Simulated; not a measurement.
# What other settings do to the phonons of VInS3 (model cell, started as cubic perovskite with V in the octahedra), part 2 of 2

Which inputs matter for the phonons of VInS3 (model cell, started as cubic perovskite with V in the octahedra), and which break the run?

DFT PBEsol, scalar-relativistic, plane waves, PAW; PAW set soft_1.

So far, highest frequency on the path or at a solved wavevector (cm⁻¹): step 3 (the dispersion) 448.

The structure was built from a prototype and need not be the compound's stable phase.

## 4. Test: field response on

The change under test: field response on. The response to a static field needs a gap. Against the base run the input also has no q mesh and a cap on SCF iterations.

File input.yaml:

```yaml
crystal:
  lattice:
    - [4.5791567302, 0.0, 0.0]
    - [0.0, 4.5791567302, 0.0]
    - [0.0, 0.0, 4.5791567302]
  atoms:
    - { symbol: In, position: [0.0, 0.0, 0.0] }
    - { symbol: V, position: [0.5, 0.5, 0.5] }
    - { symbol: S, position: [0.5, 0.5, 0.0] }
    - { symbol: S, position: [0.5, 0.0, 0.5] }
    - { symbol: S, position: [0.0, 0.5, 0.5] }
kpoints:
  mp_grid: { grid: [8, 8, 8] }
hamiltonian:
  xc: pbesol
  pseudopotentials: { kind: paw, paw: { folder: soft_1 }, xc_functional: pbe }
scf:
  occupations: { method: methfessel_paxton, width: 0.2 }
  max_iter: 100
output:
  eigenvalues: true
phonons:
  method: dfpt
  dielectric: true
  rigid_motions: translations
```

On the command line:

```
$ dft run input.yaml --threads 4 --pin off --max-ram 16384MiB --backend cpu --events-out ev --progress --plain --runs-dir out
```

Numbers of over 12 decimals in the logs are rounded to 6 here.

Log:

```text
Engine: dft, aarch64-unknown-linux-gnu
Pseudopotentials: kind: paw
Pseudopotential: In, paw, valence charge 13, recommended cutoff 420 eV (normal), soft_1/In.paw
Pseudopotential: V, paw, valence charge 13, recommended cutoff 420 eV (normal), soft_1/V.paw
Pseudopotential: S, paw, valence charge 6, recommended cutoff 420 eV (normal), soft_1/S.paw
Functional definition: PBEsol
  exchange = pbesol_x
  correlation = pbesol_c
Crystal: 5 atoms, lattice volume = 96.019 Å³
Basis set: ecut = 420 eV, 1863 PW (Γ), exchange–correlation on 64×64×64 points (8 copies of the dense FFT grid, shifted against one another)
Bands: 27, of which v1, the nominal top of the filled ones, is band 22 counted from 1 (21 counted from 0)
Symmetry: 48 space group operations
k-points: 170 of 512 (irreducible under 2 space group operations, time reversal used)
Non-local potential: In, projectors of the file, l = 0: 2, l = 1: 2, l = 2: 2, l = 3: 1
Non-local potential: V, projectors of the file, l = 0: 3, l = 1: 2, l = 2: 3, l = 3: 1
Non-local potential: S, projectors of the file, l = 0: 2, l = 1: 2, l = 2: 1
PAW form: soft (Blöchl's): semilocal exchange-correlation on the pseudo side does not see the compensation charge
PAW frozen core: In, regenerated for the run's functional, and the local potential with it (the file was generated under x = pbe(κ = 0.804, μ = 0.219515), c = pbe(β = 0.066725))
PAW frozen core: V, regenerated for the run's functional, and the local potential with it (the file was generated under x = pbe(κ = 0.804, μ = 0.219515), c = pbe(β = 0.066725))
PAW frozen core: S, regenerated for the run's functional, and the local potential with it (the file was generated under x = pbe(κ = 0.804, μ = 0.219515), c = pbe(β = 0.066725))
PAW one-centre angular grid: In, 590 points (default); XC on 64 Gauss nodes
PAW one-centre angular grid: V, 590 points (default); XC on 64 Gauss nodes
PAW one-centre angular grid: S, 110 points (default); XC on 64 Gauss nodes
Initial density: superposition of atomic densities (chi_scale 0.1, normalization cell, long waves kept (reshape's long-wave potential 0.00 eV rms))
Initial wavefunctions: pseudopotential atomic-orbital guess
Functional: x = pbesol(κ = 0.804, μ = 0.123457), c = pbesol(β = 0.046)
SCF iter   1: F=—  HF=-11068.973019 eV  |F-HF|=—  |Δ(HF+E_count)|=         —  Δρ=1.11e-1  dr2=2.20e1  ethr=3.10e-3  ⟨swp⟩=7.8  Hψ=48889  notcnv=0  defer=6
automatic band count: the SCF goes on with 32 bands, as 27 were too few: the levels above may hold too much charge
preconditioner: auto → Kerker (q_TF=auto, 2.396 Å⁻¹)  [metal: Δε(μ)=0.013 eV  Ē_g=11.199 eV  σ=0.200 eV  W_gap=0.05  n_scr=26 (ndim 8)  ℏωp=22.7 eV  f_vac=0.000  D(μ)=5.23/eV (n_scr^D=56)]
[...]
SCF iter   5: F=—  HF=-11067.464602 eV  |F-HF|=—  |Δ(HF+E_count)|=   6.85e-4  S|Δr|=    0.00e0  Δρ=9.79e-4  dr2=1.21e-3  ethr=2.14e-5  ⟨swp⟩=1.6  Hψ=5483  notcnv=0  defer=325
SCF iter   6: F=—  HF=-11067.464523 eV  |F-HF|=—  |Δ(HF+E_count)|=   7.80e-5  S|Δr|=    0.00e0  Δρ=4.24e-4  dr2=2.19e-4  ethr=2.76e-6  ⟨swp⟩=2.2  Hψ=6998  notcnv=0  defer=325
SCF iter   7: F=—  HF=-11067.464506 eV  |F-HF|=—  |Δ(HF+E_count)|=   1.73e-5  S|Δr|=    0.00e0  Δρ=1.01e-4  dr2=1.15e-5  ethr=4.97e-7  ⟨swp⟩=1.9  Hψ=6205  notcnv=0  defer=325
SCF iter   8: F=—  HF=-11067.464501 eV  |F-HF|=—  |Δ(HF+E_count)|=   4.84e-6  S|Δr|=    0.00e0  Δρ=2.78e-5  dr2=1.07e-6  ethr=2.62e-8  ⟨swp⟩=2.1  Hψ=7719  notcnv=0  defer=325
SCF iter   9: F=—  HF=-11067.464503 eV  |F-HF|=—  |Δ(HF+E_count)|=   1.89e-6  S|Δr|=    0.00e0  Δρ=3.66e-6  dr2=1.55e-8  ethr=2.43e-9  ⟨swp⟩=1.7  Hψ=5813  notcnv=0  defer=325
SCF iter  10: F=—  HF=-11067.464503 eV  |F-HF|=—  |Δ(HF+E_count)|=   1.40e-9  S|Δr|=    0.00e0  Δρ=7.93e-7  dr2=9.60e-10  ethr=3.53e-11  ⟨swp⟩=2.5  Hψ=8503  notcnv=0  defer=325
SCF iter  11: F=-11067.464503 eV  HF=-11067.464503 eV  |F-HF|=5.46e-12  |Δ(HF+E_count)|=  7.46e-11  S|Δr|=    0.00e0  Δρ=2.34e-7  dr2=6.23e-11  ethr=1.00e-12  ⟨swp⟩=14.5  Hψ=32971  notcnv=0
SCF 1 converged in 11 iterations: F = -11067.464503 eV  dr2 = 6.23e-11
[...]
Step failed. What follows is not a result of the run: it is the report of the last solve that finished, which converged after 11 SCF iterations.
Free energy (F): -11067.464503 eV
Harris-Foulkes:  -11067.464503 eV  (|F-HF|=5.46e-12)
Internal energy: -11067.445656 eV  (E = F + TS)
E sigma→0 (E₀):  -11067.459791 eV
Entropy (-TS):   -0.018847 eV (-3.769 meV/atom)
Fermi energy:    8.750438 eV
--- Per-component energies (eV) ---
  E_band       = -249.840654
  E_kinetic    = 827.299047
  E_local      = -2936.281515  (includes V_loc(G=0)·N_el)
  E_nonlocal   = 514.295152
  E_hartree    = 1168.867967
  E_xc         = -520.904214
  E_vxc        = -483.332859  (∫ρ·V_xc dr)
  E_paw        = -7008.401479  (= ΣΔE_a)
  E_vpaw       = -509.557145  (= ΣTr[D̂ρ^β])
  E_aug_tail   = 0.001108  (compensation charges beyond the density's cutoff)
  E_ewald      = -3112.893153
  E_core_change = 0.571431  (= ΣΔE_core)
  E_smearing   = -0.018847  (= −TS)
  E_closure    = 0.000000  (closes the sum)
  Σ components = -11067.464503   (vs F -11067.464503, Δ=0.00e0)
--- Band table (eV; the first three rows and the last of 170) ---
  k-point 0: bands = [... 18 lower, 7.4046, 7.8562, 7.8562, 7.8562, 8.1432, 8.1432, 8.1432, 9.3319, ... 6 higher]
  k-point 1: bands = [... 18 lower, 7.3028, 7.7559, 7.8610, 7.8936, 7.8936, 8.6144, 8.6144, 9.3387, ... 6 higher]
  k-point 2: bands = [... 18 lower, 7.0781, 7.8728, 7.9704, 7.9704, 7.9916, 9.2363, 9.2363, 9.3514, ... 6 higher]
  k-point 169: bands = [... 18 lower, 5.2562, 9.0711, 9.0711, 9.0711, 9.6338, 9.6338, 9.6338, 14.2089, ... 6 higher]
End of that report.
Error: Γ-DFPT ε∞ and Z* are undefined for a ground state with partly filled bands, as here, since free carriers in a crystal screen a static homogeneous field. In a gapped crystal the cause is smearing tails, as with the default Fermi–Dirac width of 0.1 eV at gaps under some 2 eV. If the crystal has a gap, set `scf.occupations.method: fixed`, or, in a phonon run without `phonons.dynamical_quadrupoles`, leave `phonons [...]
```

It took 11 s on 4 threads of Arm Neoverse V1, shared host; peak memory 0.68 GiB.

The run ended with an error after its SCF cycle had converged; no result of it is taken.

The fault put into the input: a field response asked of a metal.

## 5. Test: Fermi-Dirac smearing 0.25 eV

The change under test: Fermi-Dirac smearing 0.25 eV. Smearing changes how the states near the Fermi level or the gap screen a displacement. Against the base run the input also has a 2×2×2 q mesh.

input.yaml, the sections that differ from step 4:

```yaml
scf:
  occupations: { method: fermi_dirac, width: 0.25 }
phonons:
  method: dfpt
  qmesh: [2, 2, 2]
  temperatures: { t_max: 1000, t_step: 50 }
  qpath:
    path:
      - [[0.0, 0.0, 0.0], [0.0, 0.5, 0.0], [0.5, 0.5, 0.0], [0.0, 0.0, 0.0], [0.5, 0.5, 0.5], [0.0, 0.5, 0.0]]
      - [[0.5, 0.5, 0.5], [0.5, 0.5, 0.0]]
    npoints: 10
# crystal, kpoints, hamiltonian, output: as in step 4
```

Log:

```text
band count auto-derived: 29 (N_el = 44.0; filled up to band 22; 27 by the electrons, moments and atoms)
[...]
Crystal: 5 atoms, lattice volume = 96.019 Å³
Basis set: ecut = 420 eV, 1863 PW (Γ), exchange–correlation on 64×64×64 points (8 copies of the dense FFT grid, shifted against one another)
Bands: 29, of which v1, the nominal top of the filled ones, is band 22 counted from 1 (21 counted from 0)
Symmetry: 48 space group operations
k-points: 35 of 512
[...]
SCF iter   1: F=—  HF=-11069.518432 eV  |F-HF|=—  |Δ(HF+E_count)|=         —  Δρ=1.19e-1  dr2=2.49e1  ethr=3.10e-3  ⟨swp⟩=6.5  Hψ=4775  notcnv=0
[...]
SCF iter  11: F=-11067.815407 eV  HF=-11067.815407 eV  |F-HF|=3.64e-12  |Δ(HF+E_count)|=  1.46e-11  Δρ=8.54e-8  dr2=9.20e-12  ethr=1.00e-12  ⟨swp⟩=7.2  Hψ=5251  notcnv=0
SCF 1 converged in 11 iterations: F = -11067.815407 eV  dr2 = 9.20e-12
[...]
SCF iter  10: F=-11067.815407 eV  HF=-11067.815407 eV  |F-HF|=1.82e-12  |Δ(HF+E_count)|=  1.82e-12  Δρ=7.71e-10  dr2=8.76e-16  ethr=1.00e-12  ⟨swp⟩=1.4  Hψ=2244  notcnv=0
SCF 2 converged in 10 iterations: F = -11067.815407 eV  dr2 = 8.76e-16
[...]
SCF converged after 11 iterations
Free energy (F): -11067.815407 eV
[...]
Internal energy: -11067.126021 eV  (E = F + TS)
E sigma→0 (E₀):  -11067.470714 eV
Entropy (-TS):   -0.689386 eV (-137.877 meV/atom)
Fermi energy:    8.782005 eV
[...]
--- Band table (eV; the first three rows and the last of 35) ---
  k-point 0: bands = [... 18 lower, 7.3999, 7.9362, 7.9362, 7.9362, 8.1452, 8.1452, 8.1452, 9.4230, ... 3 higher]
  k-point 1: bands = [... 18 lower, 7.2980, 7.7670, 7.9050, 7.9050, 7.9412, 8.6629, 8.6629, 9.4300, ... 3 higher]
  k-point 2: bands = [... 18 lower, 7.0731, 7.9533, 7.9721, 7.9721, 7.9907, 9.2993, 9.2993, 9.4430, ... 3 higher]
  k-point 34: bands = [... 18 lower, 5.2438, 9.0659, 9.0659, 9.0659, 9.7212, 9.7212, 9.7212, 14.2825, ... 3 higher]
[...]
ASR residual: 5.974e-4 → 0.000e0 eV/Å²; symmetrization residual: 6.671e-6 eV/Å²
  ASR residual per site (eV/Å²): 7.54e-6 5.97e-4 7.56e-5 7.56e-5 7.56e-5
[...]
--- Phonons (arbitrary-q DFPT): 4 irreducible q on the 2×2×2 mesh ---
[...]
interpolated dispersion: 62 rows × 15 modes
[...]
```

It took 3.6 min on 4 threads; peak memory 1.2 GiB.

Numbers from this step:

```yaml
sum_rule_residual_before_enforcement: 5.97e-4 eV/Å²
lowest_frequency_on_the_path: -151.0 cm⁻¹
highest_frequency_on_the_path_or_at_a_solved_wavevector: 445.4 cm⁻¹
highest_optical_mode_at_the_zone_centre_no_lo_to_term: 336.8 cm⁻¹
lowest_optical_zone_centre_mode: -84.82 cm⁻¹
lowest_mode_on_the_q_mesh_acoustic_modes_at_gamma_apart: -151.0 cm⁻¹
```

Frequencies (cm⁻¹) solved at each irreducible wavevector; negative means imaginary. Frequencies by wavevector, by row:

```
q in reciprocal lattice units  star  mode 1  mode 2  mode 3  mode 4  mode 13  mode 14  mode 15
                        0 0 0     1   -84.8   -84.8   -84.8       0    336.8    336.8    336.8
                     0 0 -0.5     3   -57.5   -57.5    -9.1    -9.1    321.8    321.8    377.6
                  0 -0.5 -0.5     3    -151     -49   -47.3   -47.3    288.4    305.3    409.1
               -0.5 -0.5 -0.5     1  -150.5  -150.5  -150.5      11    262.1    262.1    445.4
```

Patterns of degenerate modes are one choice out of their space. The modes at Γ (shares of kinetic energy by element, %) (negative means imaginary):

```
mode  frequency (cm⁻¹)  symmetry  In %  V %  S %
   1             -84.8       T1u    16   17   67
   2             -84.8       T1u    16   17   67
   3             -84.8       T1u    16   17   67
   4               0.0  acoustic    44   19   37
   5               0.0  acoustic    44   19   37
   6               0.0  acoustic    44   19   37
   7              48.3       T1u    40   52    8
   8              48.3       T1u    40   52    8
   9              48.3       T1u    40   52    8
  10              49.1       T2u     0    0  100
  11              49.1       T2u     0    0  100
  12              49.1       T2u     0    0  100
  13             336.8       T1u     0   12   88
  14             336.8       T1u     0   12   88
  15             336.8       T1u     0   12   88
```

Displacements in mode 2 (-84.8 cm⁻¹), the largest set to 1:
```
In1 -0.38 -0.35 -0.19
V2  -0.57 -0.53 -0.29
S3   1.00  0.93  0.13
S4   1.00  0.24  0.51
S5   0.26  0.93  0.51
```

Displacements in mode 10 (49.1 cm⁻¹), the largest set to 1:
```
In1  0.00  0.00  0.00
V2   0.00  0.00  0.00
S3   0.13  1.00  0.00
S4  -0.13  0.00 -0.46
S5   0.00 -1.00  0.46
```

With Fermi-Dirac smearing 0.25 eV the modes at Γ move by up to 22.3 cm⁻¹.

## 6. Outcome

| Item | Value |
| --- | --- |
| highest optical mode at the zone centre (no LO-TO term), base | 332 cm⁻¹ |
| lowest optical zone-centre mode, base | -76.8 cm⁻¹ |
| highest optical mode at the zone centre (no LO-TO term), Fermi-Dirac smearing 0.25 eV | 337 cm⁻¹ |
| lowest optical zone-centre mode, Fermi-Dirac smearing 0.25 eV | -84.8 cm⁻¹ |

With field response on the run ended with an error: a field response asked of a metal. With Fermi-Dirac smearing 0.25 eV the modes at Γ move by up to 22.3 cm⁻¹. The base run itself has imaginary modes: it ran to its end, but the structure is not a minimum. With no gap, or one that is small against the smearing, the frequencies hang on the k mesh and the smearing, most of all near Kohn anomalies. The phonon runs are without spin polarisation, although V often carries a moment. The PAW files were made for PBE and serve the other functionals too. A phonon run warned that its eigensolver left some bands unconverged in a pass. The starting cell was built on a prototype and not taken from a measurement, so the phase need not exist. These are harmonic frequencies at zero temperature: anharmonic shifts, linewidths and thermal expansion are left out.

[Logs are printed without paths, hosts, clocks, repeated set-up lines and the standing remarks that a program may print on its own settings, such as how far it seeks lower states.]

[Hosts, paths, dates, database ids (printed as entryN), source tags and the programs' standing remarks are cut or masked in the printed files.]
